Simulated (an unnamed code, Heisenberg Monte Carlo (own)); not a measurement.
**From J_ij to an ordering temperature, by hand: Re/1 ML Co on Re(0001), hcp site, 2 substrate layers**

The couplings of Re/1 ML Co on Re(0001), hcp site, 2 substrate layers come from one DFT run. What ordering temperature do they give in mean field, and can the program's values be reproduced by hand?

Main program and level: unnamed code; PBE; plane-wave spin-polarised DFT, collinear, PAW, exchange couplings from one run's states; PAW set soft_1.

In doubt: couplings from runs with rigid moments are approximate, which bears on exchange couplings and what follows from them.

### Step 1. The starting structure

The cell holds 4 atoms: 3 Re and 1 Co. Cell: a = 2.761 Å, b = 2.761 Å, c = 20.414 Å, α = 90.0°, β = 90.0°, γ = 120.0°. pseudomorphic film on a typed substrate lattice, hard-sphere layer spacings, unrelaxed, 14 A of vacuum. Vacuum lies along c.

### Step 2. The couplings

File input.yaml:

```yaml
crystal:
  lattice:
    - [2.7608, 0.0, 0.0]
    - [-1.3804, 2.390923, 0.0]
    - [0.0, 0.0, 20.413993]
  atoms:
    - { symbol: Re, position: [0.0, 0.0, 0.342902] }
    - { symbol: Re, position: [0.666667, 0.333333, 0.452097] }
    - { symbol: Co, position: [0.0, 0.0, 0.554597], spin: 0.9 }
    - { symbol: Re, position: [0.666667, 0.333333, 0.657098] }
magnetization:
  spin_polarized: true
kpoints:
  mp_grid: { grid: [18, 18, 1] }
  band_path:
    path:
      - [0.0, 0.0, 0.0]
      - [0.4999999949, 6.8e-09, 0.0]
      - [0.3333333299, 0.3333333436, 0.0]
      - [0.0, 0.0, 0.0]
    npoints: 11
hamiltonian:
  xc: pbe
  pseudopotentials: { kind: paw, paw: { folder: soft_1 } }
scf:
  occupations: { method: fermi_dirac, width: 0.1 }
  lower_state_search: "off"
output:
  write_bands: true
  eigenstates:
    nscf_kmesh: { grid: [28, 28, 1] }
    top_band: c62
    exchange_couplings: { magnetic: [{ species: Co }] }
checkpoint:
  read: ground.run
```

Run with:

```
$ dft run input.yaml --threads 4 --pin off --max-ram 8192MiB --backend cpu --events-out ev --progress --plain --runs-dir out
```

Numbers of over 12 decimals in the logs are rounded to 6 here.

The log of the run:

```text
[...]
k-point 0 ↑: bands = [... 27 lower, 5.1189, 5.1189, 5.3720, 5.3720, 5.7896, 5.7896, 6.0254, 7.0489, ... 3 higher]
  k-point 1 ↑: bands = [... 27 lower, 5.0721, 5.2120, 5.2875, 5.4653, 5.7192, 5.8479, 5.9743, 6.7457, ... 3 higher]
  k-point 2 ↑: bands = [... 27 lower, 5.0072, 5.1710, 5.4808, 5.5514, 5.7345, 5.8360, 6.0613, 6.2828, ... 3 higher]
  k-point 36 ↓: bands = [... 27 lower, 4.9294, 4.9297, 6.1392, 6.5244, 7.0845, 7.5958, 7.8481, 8.5950, ... 3 higher]
[key lines of the parts left out:]
SCF converged after 3 iterations
Magnetization: 0.9519 μB (31.4760 up, 30.5240 down)
Free energy (F): -37731.374972 eV
Fermi energy:    6.420669 eV
```

The job ended after 12 min (4 threads of Arm Neoverse V1, shared host; peak memory 3.1 GiB; 47 min of CPU time).

This run about the ferromagnetic state, at constrained moments, gave the couplings below. The convention is E = −Σ J_ij e_i·e_j over ordered pairs of unit vectors, so every pair counts twice and J > 0 favours parallel moments. The Co atoms that carry the moments see the same couplings, so one of them stands for all; s is +1 for neighbours whose moment is parallel in this state and −1 for opposed ones.

| distance (Å) | neighbours z | s | J (meV) |
| --- | --- | --- | --- |
| 2.76 | 6 | +1 | 1.43 |
| 4.78 | 6 | +1 | 0.333 |
| 5.52 | 6 | +1 | 0.613 |
| 7.30 | 12 | +1 | 0.0812 |

Shells beyond 7.30 Å are left out: from this cut on the running sum stays, over the next shells, within 2.5 % of the sum out to 9.6 Å, so closeness to the program's value is partly built in; the exercise shows the formula.

### Step 3. The molecular field

In mean field each spin sees h = 2 J₀ m along its own direction, with J₀ = Σ z s J (the 2 comes from counting each pair twice). For classical unit spins m = coth x − 1/x with x = h/k_BT, which is x/3 for small x, so order sets in at k_BT = 2 J₀/3.

| distance (Å) | z × s × J | term (meV) | running J₀ (meV) | 2 J₀/3k_B (K) |
| --- | --- | --- | --- | --- |
| 2.76 | 6 × (+1) × (1.43) | 8.58 | 8.58 | 66.4 |
| 4.78 | 6 × (+1) × (0.333) | 2.00 | 10.6 | 81.8 |
| 5.52 | 6 × (+1) × (0.613) | 3.68 | 14.3 | 110 |
| 7.30 | 12 × (+1) × (0.0812) | 0.974 | 15.2 | 118 |

With k_B = 0.08617 meV/K: T = 2 × 15.23 / (3 × 0.08617) = 118 K. The program, summing all shells, gives 116 K.

### Step 4. A magnon energy

A small precession e_i ∝ exp(iq·R_i) about the ferromagnet obeys ħω(q) = (2g/μ)[J(0) − J(q)], without damping, with g = 2, μ = 0.9552 the moment in Bohr magnetons that a rotation carries, and J(q) = Σ J cos(q·R). At the point K, q = (0.333, 0.333, 0.000) in fractions of the reciprocal vectors:

| distance (Å) | z | Σ cos(q·R) | (z − Σ cos) × J (meV) |
| --- | --- | --- | --- |
| 2.76 | 6 | -3.00 | 12.9 |
| 4.78 | 6 | 6.00 | 2.6e-7 |
| 5.52 | 6 | -3.00 | 5.52 |
| 7.30 | 12 | -6.00 | 1.46 |

The sum is 19.8 meV, so ħω = 4 × 19.85 / 0.9552 = 83.1 meV. The program's branch has 81.3 meV there.

### Step 5. Outcome

```json
{
 "J₀ from the table": "15.2 meV",
 "mean-field temperature by hand": "118 K",
 "mean-field temperature of the program": "116 K",
 "magnon at K, by hand and by the program": "83.1 and 81.3 meV"
}
```

What this shows: The table gives J₀ = 15.2 meV and a mean-field temperature of 118 K, 1.4 % from the program's value. Summed by distance, the neighbours at 2.76 Å support the order most, with 8.58 meV.

**Limits.** Isotropic couplings in fewer than three dimensions give no order above 0 K, so the mean-field number is a scale of the couplings and no transition. In sibling runs with other settings (the kind of rotation; 1 of 1 at rigid moments) this order has 133 K in mean field. This exercise is set only for crystals whose listed pairs give the program's mean-field value within 4 %, so that agreement is no test of the method. Temperatures are for classical spins of fixed length. The program's own search for lower states was off in the run that this rests on.

[Logs and program files are shortened in this print: banners, set-up blocks, solver, clock and traceback lines can be left out without a mark of their own.]

[Logs are printed without paths, hosts, clocks, repeated set-up lines and the standing remarks that a program may print on its own settings, such as how far it seeks lower states.]

[Hosts, paths, dates, database ids (printed as entryN), source tags and the programs' standing remarks are cut or masked in the printed files.]

[Where a cell is said to come from a database of computed structures, the database is the Materials Project.]
